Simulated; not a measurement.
# Al-Pd cuboctahedron of 55 atoms (core-shell) in motion, part 2 of 2

Aim: follow Al-Pd cuboctahedron of 55 atoms (core-shell) for a short time with forces from DFT, then look at structure and electrons in the last frame.

Kohn-Sham DFT, PBE, PAW (set soft_2), plane waves.

The cell: 44 Al and 11 Pd. The main run has no spin polarisation.

So far. Step 3 (Dynamics started at 300 K): Over the second half of 176 fs the temperature averages 434 K, falling from about 485 to 400 K (means over the first and last quarter of that half). The conserved energy stays within 0.071 meV/atom, peak to peak. From first frame to last Al has the largest mean square displacement, 0.37 Å² at the end; the farthest move is 1.61 Å. The mean temperature of 434 K lies well off the 300 K of the input, so the thermostat hasn't yet brought the run to equilibrium.

## Step 4: Structure statistics late in the run

The g(r) is a mean over the second half; what follows it is taken at the last frame.

Bonds before and after, by the cutoffs listed below:

```
 pair  bonds before  bonds after  mean before (Å)  mean after (Å)  spread before (Å)  spread after (Å)
Al-Al           111          114            2.862           2.866              0.031             0.209
Al-Pd            78           77            2.865           2.760              0.029             0.224
Pd-Pd            27           27            2.860           2.878              0.025             0.105
```

Mean of 16 frames; normalised to the volume that the atoms fill. g(r), total and by pair (bins of 0.1 Å):

```
r (Å)  total  Al-Al  Al-Pd  Pd-Pd
 2.25   0.00   0.00   0.00   0.00
 2.35   0.13   0.00   0.41   0.00
 2.45   0.45   0.08   1.24   0.00
 2.55   1.84   1.24   3.27   0.00
 2.65   3.66   2.70   4.68  11.00
 2.75   3.76   3.19   3.34  16.10
 2.85   3.21   2.89   2.54  13.80
 2.95   1.69   1.24   1.85   7.60
 3.05   0.97   0.90   1.01   1.90
 3.15   0.52   0.54   0.49   0.47
 3.25   0.26   0.28   0.24   0.00
 3.35   0.27   0.32   0.22   0.00
 3.45   0.28   0.31   0.25   0.00
 3.55   0.32   0.36   0.28   0.00
 3.65   0.29   0.28   0.36   0.00
 3.75   0.22   0.17   0.27   0.66
 3.85   0.38   0.22   0.55   1.63
 3.95   0.48   0.30   0.58   2.67
 4.05   0.35   0.27   0.39   1.30
 4.15   0.33   0.23   0.45   1.08
 4.25   0.29   0.30   0.29   0.21
 4.35   0.39   0.32   0.57   0.00
 4.45   0.65   0.56   0.82   0.74
 4.55   0.85   0.63   1.33   0.62
 4.65   0.93   0.61   1.56   0.90
 4.75   1.10   0.72   1.65   2.82
 4.85   1.04   0.64   1.70   2.20
 4.95   0.85   0.59   1.33   1.21
 5.05   0.57   0.39   0.86   1.05
 5.15   0.54   0.53   0.55   0.56
 5.25   0.43   0.41   0.52   0.10
 5.35   0.41   0.32   0.60   0.35
 5.45   0.58   0.39   0.98   0.43
 5.55   0.43   0.36   0.59   0.21
 5.65   0.46   0.39   0.61   0.26
 5.75   0.32   0.26   0.44   0.42
 5.85   0.27   0.25   0.31   0.19
 5.95   0.33   0.28   0.46   0.03
 6.05   0.40   0.33   0.59   0.00
 6.15   0.34   0.28   0.52   0.00
 6.25   0.34   0.28   0.51   0.00
 6.35   0.39   0.30   0.60   0.00
 6.45   0.27   0.22   0.42   0.00
 6.55   0.28   0.27   0.33   0.00
```

Neighbours by pair of elements; one cutoff, the widest of the pairs' first minima of g(r), serves all pairs of this metal:

```
pair A-B  cutoff (Å)  bonds  mean length (Å)  spread (Å)  shortest (Å)  B about A  A about B
   Al-Al        3.38    114             2.87       0.209          2.53       5.18       5.18
   Al-Pd        3.38     77             2.76       0.224          2.35       1.75          7
   Pd-Pd        3.38     27             2.88       0.105          2.69       4.91       4.91
```

How many atoms have how many bonded neighbours:

```
element  mean  4  5  6   7  8  9  11  12  13
     Al  6.93  2  7  6  16  9  2   1   0   1
     Pd  11.9  0  0  0   0  0  0   1  10   0
```

Bond length by coordination (bonds to H left out):

```
element  coordination  atoms  mean bond length (Å)
     Al             4      2                  2.84
     Al             5      7                  2.82
     Al             6      6                  2.83
     Al             7     16                  2.82
     Al             8      9                  2.87
     Al             9      2                  2.82
     Al            11      1                  2.85
     Al            13      1                  2.92
     Pd            11      1                  2.77
     Pd            12     10                  2.81
```

For some of the pairs, g(r) has its first main peak near 2.78 Å (Al-Al), 2.68 Å (Al-Pd) and 2.81 Å (Pd-Pd). By these cutoffs 36 % of Al atoms have 7 and 91 % of Pd atoms have 12 bonded neighbours.

## Step 5: Single point at the last frame

The last frame is solved once more, with the analyses that the dynamics left out.

input.yaml

```yaml
crystal:
  lattice:
    - [17.1, 0.0, 0.0]
    - [0.0, 17.1, 0.0]
    - [0.0, 0.0, 17.1]
  atoms:
    - { symbol: Al, position: [0.27109, 0.39625, 0.39342] }
    - { symbol: Al, position: [0.39329, 0.28617, 0.37842] }
    - { symbol: Al, position: [0.35303, 0.40488, 0.24925] }
    - { symbol: Al, position: [0.28156, 0.25975, 0.49028] }
    [... 45 atom lines left out ...]
    - { symbol: Al, position: [0.70022, 0.51144, 0.23785] }
    - { symbol: Al, position: [0.73442, 0.58496, 0.37125] }
    - { symbol: Al, position: [0.75143, 0.48625, 0.49856] }
    - { symbol: Al, position: [0.69993, 0.62562, 0.62821] }
    - { symbol: Al, position: [0.75807, 0.49576, 0.70511] }
    - { symbol: Al, position: [0.74053, 0.70026, 0.48868] }
kpoints:
  mp_grid: { grid: [1, 1, 1] }
hamiltonian:
  xc: pbe
scf:
  occupations: { method: fermi_dirac, width: 0.1 }
output:
  forces: true
  populations: true
  dos:
    method: { smearing: { sigma: 0.15 } }
    de: 0.1
    projected:
      site_lists:
        Al: [Al]
        Pd: [Pd]
        shell: [0, 1, 2, 3, 4, 5, 7, 8, 9, 11, 12, 13, 16, 17, 18, 19, 20, 21, 23, 24, 25, 27, 29, 30, 31, 34, 37, 38, 39, 40, 41, 42, 43, 44, 45, 46, 47, 48, 49, 50, 51, 52, 53, 54]
        core: [6, 10, 14, 15, 22, 26, 28, 32, 33, 35, 36]
  eigenvalues: true
  write_density: true
  write_potential: true
  volumetric_format: npy
```

Launch:

```bash
dft run input.yaml --threads 4 --pin off --max-ram 8192MiB --backend cpu --events-out ev --progress --plain --runs-dir out
```

Numbers of over 12 decimals in the logs are rounded to 6 here.

What it wrote:

```text
[...]
Crystal: 55 atoms, lattice volume = 5000.211 Å³
Basis set: ecut = 420 eV, 97569 PW (Γ), exchange–correlation on 240×240×240 points (8 copies of the dense FFT grid, shifted against one another)
Bands: 220, of which v1, the nominal top of the filled ones, is band 165 counted from 1 (164 counted from 0)
Symmetry: 1 space group operations
[...]
k-points: 1
[...]
SCF iter   1: F=—  HF=-100331.170573 eV  |F-HF|=—  |Δ(HF+E_count)|=         —  Δρ=2.68e-3  dr2=1.04e0  ethr=1.77e-3  ⟨swp⟩=9.0  Hψ=1098  notcnv=0  defer=5
[...]
SCF iter  10: F=-100331.111086 eV  HF=-100331.111086 eV  |F-HF|=4.48e-8  |Δ(HF+E_count)|=   1.56e-7  Δρ=5.64e-7  dr2=2.09e-8  ethr=3.03e-11  ⟨swp⟩=30.0  Hψ=1841  notcnv=0
SCF 1 converged in 10 iterations: F = -100331.111086 eV  dr2 = 2.09e-8
[...]
WARN: The output density's exchange-correlation potential varies sharply where the density is thin. Do not read a vacuum level from v_tot or v_xc, or from such a field of the output density. On a cell that repeats whose density bears no net charge and no dipole along the vacuum's axis use v_es (v_loc + v_h of the components); [...]
SCF converged after 10 iterations
Free energy (F): -100331.111086 eV
[...]
Internal energy: -100330.418785 eV  (E = F + TS)
E sigma→0 (E₀):  -100330.764936 eV
Entropy (-TS):   -0.692301 eV (-12.587 meV/atom)
Fermi energy:    -1.786227 eV
[...]
--- Forces (eV/Å), atoms counted from 1 ---
  atom   1  Al    -0.21539819    -0.03351243     0.15812980
  atom   2  Al    -0.35387636     0.19291982     0.13729613
  atom   3  Al     0.32594791     0.16841635     0.49605297
  atom   4  Al     0.04287931    -0.13029874    -0.25129260
  atom   5  Al    -0.31144850     0.24953725    -0.04045952
  atom   6  Al     0.39553971    -0.10250349     0.29145464
  atom   7  Pd     0.20670434     0.42815751     0.20878064
  atom   8  Al     0.57963969    -0.00704784    -0.14037459
  atom   9  Al     0.29524145     0.01384092     0.22714773
  atom  10  Al    -0.56068497    -0.48621921     0.27279754
  atom  11  Pd     0.04582103     0.29769358    -0.44850958
  atom  12  Al     0.26817037    -0.29452282    -0.21820369
  atom  13  Al     0.69841235    -0.06296802    -0.47344003
  atom  14  Al     0.12735302    -0.36417956     0.10322504
[...]
atom  54  Al    -0.38999380     0.09786928    -0.17187097
  atom  55  Al    -0.37319245    -0.40664642     0.10166728
  max |Σ_I F_I| component: 2.05e-5 eV/Å
--- Band table (eV) ---
[...]
--- Löwdin populations: 55 sites ---
  site symbol       q [e]
     0     Al      3.0869
     1     Al      3.1195
     2     Al      2.9494
[...]
54     Al      2.9568
  spilling = 0.013720 (of n_electrons = 330.000000)
```

The job ended after 45 s (4 threads of Arm Neoverse V2, shared host; peak memory 3.8 GiB).

The program notes that the exchange-correlation potential is rough where the density is thin.

Numbers from this run:

```yaml
free_energy: -100331.1111 eV
free_energy_per_atom: -1824.2020 eV/atom
scf_cycles: 10
r_m_s_force_component: 0.3478 eV/Å
longest_force: 1.247 eV/Å
fermi_energy: -1.786 eV
levels_partly_filled_by_over_2_per_cent: 7
spilling_of_the_projection: 0.01372
```

Neighbours are counted within 3.38 Å (Al-Al), 3.38 Å (Al-Pd), 3.38 Å (Pd-Pd), the cutoffs taken from the dynamics.

Length of the force by element and coordination:

```
element  coordination  atoms  mean length of the force (eV/Å)  spread  least   most
     Al           all     44                            0.537   0.174  0.226  0.952
     Al             4      2                            0.588  0.0263  0.561  0.614
     Al             5      7                            0.520   0.164  0.286  0.765
     Al             6      6                            0.552   0.207  0.286  0.952
     Al             7     16                            0.461   0.161  0.226  0.791
     Al             8      9                            0.624   0.082  0.435  0.711
     Al             9      2                            0.555   0.291  0.263  0.846
     Al            11      1                            0.813       0  0.813  0.813
     Al            13      1                            0.566       0  0.566  0.566
     Pd           all     11                            0.666   0.312  0.300   1.25
     Pd            11      1                            0.362       0  0.362  0.362
     Pd            12     10                            0.696   0.312  0.300   1.25
```

By region:

```
region  atoms  mean length of the force (eV/Å)
 shell     44                            0.537
  core     11                            0.666
```

Density of states as counts of states in windows of 0.5 eV (from the Fermi level), total and the larger projections:

```
from (eV)  to (eV)  total  shell  Al p  core  Pd d  Al s
      -10     -9.5    0.0    0.0   0.0   0.0   0.0   0.0
     -9.5       -9    0.5    0.4   0.1   0.0   0.0   0.3
       -9     -8.5    1.8    1.7   0.5   0.1   0.0   1.2
     -8.5       -8    5.7    5.5   2.1   0.2   0.0   3.4
       -8     -7.5    3.4    3.3   1.5   0.1   0.1   1.8
     -7.5       -7    6.3    5.9   2.7   0.3   0.2   3.2
       -7     -6.5    4.4    3.9   1.9   0.5   0.4   2.0
     -6.5       -6   10.3    8.8   4.3   1.5   1.4   4.5
       -6     -5.5    7.7    5.0   2.4   2.6   2.5   2.6
     -5.5       -5   13.5    8.5   4.4   4.9   4.8   4.0
       -5     -4.5   16.8    6.5   3.5  10.2  10.1   3.0
     -4.5       -4   18.6    5.9   3.4  12.3  12.2   2.5
       -4     -3.5   14.8    4.5   2.7  10.1  10.1   1.8
     -3.5       -3   22.4    5.1   3.6  17.0  17.0   1.5
       -3     -2.5   20.7    6.2   4.2  14.2  14.2   2.0
     -2.5       -2   18.3    8.2   6.0   9.7   9.7   2.3
       -2     -1.5   22.6   12.3   8.7   9.8   9.8   3.6
     -1.5       -1   19.7   12.9   9.2   6.2   6.1   3.7
       -1     -0.5   20.9   17.2  12.7   3.0   2.9   4.4
     -0.5        0   14.4   12.2   9.5   1.5   1.5   2.7
        0      0.5    8.8    7.7   6.4   0.7   0.7   1.3
      0.5        1   16.9   14.9  12.5   1.1   1.1   2.4
        1      1.5   16.5   14.5  11.8   0.9   0.9   2.8
      1.5        2    7.9    6.9   5.8   0.3   0.3   1.2
        2      2.5   14.4   12.7  10.1   0.4   0.4   2.6
      2.5        3   16.3   13.8  11.5   0.5   0.5   2.3
```

The stored curve holds about 243 of the 330 electrons; the rest, give or take the few that broadening carries across the Fermi level, lie in deeper levels below its range.

The levels nearest the highest filled one (over half full), pooled over k-points and spins:

```
level less the highest filled one (eV)  occupation
                                -0.346        1.94
                                -0.234        1.83
                                -0.204        1.78
                                -0.148        1.65
                               -0.0843        1.42
                                     0        1.03
                                 0.172       0.321
                                 0.401       0.038
                                 0.419       0.032
                                 0.526       0.011
                                 0.573       0.007
                                 0.595       0.006
```

Valence density in the ac plane at fractional y = 0.496, with atoms of Al and Pd within 0.2 Å of it. It is the smooth field of the valence electrons, not physical close to the nuclei.

Ten steps, logarithmic in the rise over the least value, from '0' (0 e/Å³) to '9' (12 e/Å³), each cell a mean:
```
00000000000000000000000000000000000000000000
00000000000000000000000000000000000000000000
00000000000000000000000000000000000000000000
00000000000000000000000000000000000000000000
00000000000000000001111111000000000000000000
00000000001100000111111221111111111100000000
00000001111111111222111221111111111110000000
00000001111122246653221111111111111110000000
00000001111222479984211121112211111100000000
00000000112222357863211221111111111000000000
00000000112112222222355422211111111100000000
00000000111111111113799842111111111110000000
00000000011221111223689742211111111110000000
00000000011111246653233223565322221100000000
00000000001112379985211136999632211100000000
00000000111112257863211125887422211000000000
00000001111111122222211222232222211000000000
00000001111121111112111121112111111000000000
00000000111111111111111111111111111000000000
00000000000000000000000000001111110000000000
00000000000000000000000000000000000000000000
00000000000000000000000000000000000000000000
00000000000000000000000000000000000000000000
00000000000000000000000000000000000000000000
```
Columns run along a (17.1 Å), rows up along c (17.1 Å). Atoms in or near the plane, at fractional coordinates: Al at (0.23, 0.28), Pd at (0.39, 0.39), Al at (0.26, 0.52), Pd at (0.38, 0.63), Al at (0.23, 0.68), Al at (0.49, 0.27), Pd at (0.62, 0.38), Pd at (0.50, 0.50), Al at (0.49, 0.74), Al at (0.75, 0.50), Al at (0.76, 0.71).

Electrostatic potential energy in the ac plane at fractional y = 0.496, with atoms of Al and Pd within 0.2 Å of it. With pseudopotentials it is smooth inside the atoms' cores, unlike the true potential.

Ten even steps from '0' (-23 eV) to '9' (3 eV), each cell a mean:
```
99999999999999999999999999999999999999999999
99999999999999999999999999999999999999999999
99999999999999999999999999999999999999999999
99999999999999999999999999999999999999999999
99999999999999999998767899999999999999999999
99999999988899999984232378999987655789999999
99999998633468998874242268889873242278999999
99999986235227752236555787677874232379999999
99999997522257500003899862223688666899999999
99999999876677620026899852322689989999999999
99999999862223688888644576556887556799999999
99999999842441589995000048999862232379999999
99999999975335889986100158999873232489999999
99999999999888852236766886334787667899999999
99999999999998600002899970000278888999999999
99999999876788731025788873000478888999999999
99999997422247888886322368777776789999999999
99999997324237888885155158986322268999999999
99999998754578999987433479986233258999999999
99999999999999999999988999998655689999999999
99999999999999999999999999999999999999999999
99999999999999999999999999999999999999999999
99999999999999999999999999999999999999999999
99999999999999999999999999999999999999999999
```
Columns run along a (17.1 Å; values clipped at the 3rd and 97th percentile), rows up along c (17.1 Å). Atoms in or near the plane, at fractional coordinates: Al at (0.23, 0.28), Pd at (0.39, 0.39), Al at (0.26, 0.52), Pd at (0.38, 0.63), Al at (0.23, 0.68), Al at (0.49, 0.27), Pd at (0.62, 0.38), Pd at (0.50, 0.50), Al at (0.49, 0.74), Al at (0.75, 0.50), Al at (0.76, 0.71).

Within 0.4 eV of the Fermi level the largest share is Al p (72 % of the projected weight).

The surroundings of Pd16, picked at random, nearest first, numbered as they follow in the input and with coordinates relative to it.

```
atom      x      y      z  distance (Å)  bonds     Fx     Fy  Fz (eV/Å)
Pd16   0.00   0.00   0.00          0.00     12  -0.19   0.14       0.19
Al10  -1.71  -0.19  -1.78          2.48      7  -0.56  -0.49       0.27
Al14  -2.06   0.52   1.67          2.70      7   0.13  -0.36       0.10
Al21   0.49   1.95   1.83          2.71      8   0.13   0.19      -0.59
Pd36   1.91  -1.99  -0.12          2.76     12   0.46  -0.36       0.09
Al44   1.67   2.16  -0.67          2.81      8   0.15  -0.01       0.69
Al13  -2.05  -1.93   0.28          2.83      9   0.70  -0.06      -0.47
Pd15  -0.02  -1.84   2.17          2.85     12   0.02  -0.99      -0.75
Pd33   1.82   0.12  -2.19          2.85     12  -0.44  -0.63      -0.51
Pd37   2.32  -0.15   1.79          2.93     12  -0.09   0.11       0.50
Pd11   0.02  -2.10  -2.09          2.96     12   0.05   0.30      -0.45
Al20  -1.60   2.55   0.14          3.02      5   0.45  -0.02      -0.44
Al19  -0.45   2.00  -2.29          3.07      7  -0.27   0.23       0.21
```

The column of bonds counts only the pairs Al-Al within 3.38 Å, Al-Pd within 3.38 Å, Pd-Pd within 3.38 Å; other neighbours, such as metal atoms beside each other in a compound, aren't counted, and periodic images can show an atom twice.

## Step 6: Summary of results

| Item | Value |
| --- | --- |
| mean temperature, second half | 434.3 K |
| temperature swing, second half | 42.92 K |
| slope of the conserved energy against time, by least squares | -0.2268 meV/atom/ps |
| free energy per atom | -1824.2020 eV/atom |
| r.m.s. force component | 0.3478 eV/Å |
| wall time of the 3 DFT runs | 24 min |

**Reading.** Over the second half of 176 fs the temperature averages 434 K, falling from about 485 to 400 K (means over the first and last quarter of that half). The conserved energy stays within 0.071 meV/atom, peak to peak. The mean temperature of 434 K lies well off the 300 K of the input, so the thermostat hasn't yet brought the run to equilibrium. The count of bonds goes from 216 in the first frame to 218 in the last, by one set of cutoffs: 7 pairs passed out of them and 9 came within. The run spans 0.18 ps, too short for its means to be equilibrium values. Counting bonds as in the table, 36 % of Al atoms have 7 and 91 % of Pd atoms have 12 bonded neighbours. Levels near the Fermi energy are neither full nor empty under the smearing, so no gap is quoted.

[Logs are printed without paths, hosts, clocks, repeated set-up lines and the standing remarks that a program may print on its own settings, such as how far it seeks lower states.]

[Hosts, paths, dates, database ids (printed as entryN), source tags and the programs' standing remarks are cut or masked in the printed files.]
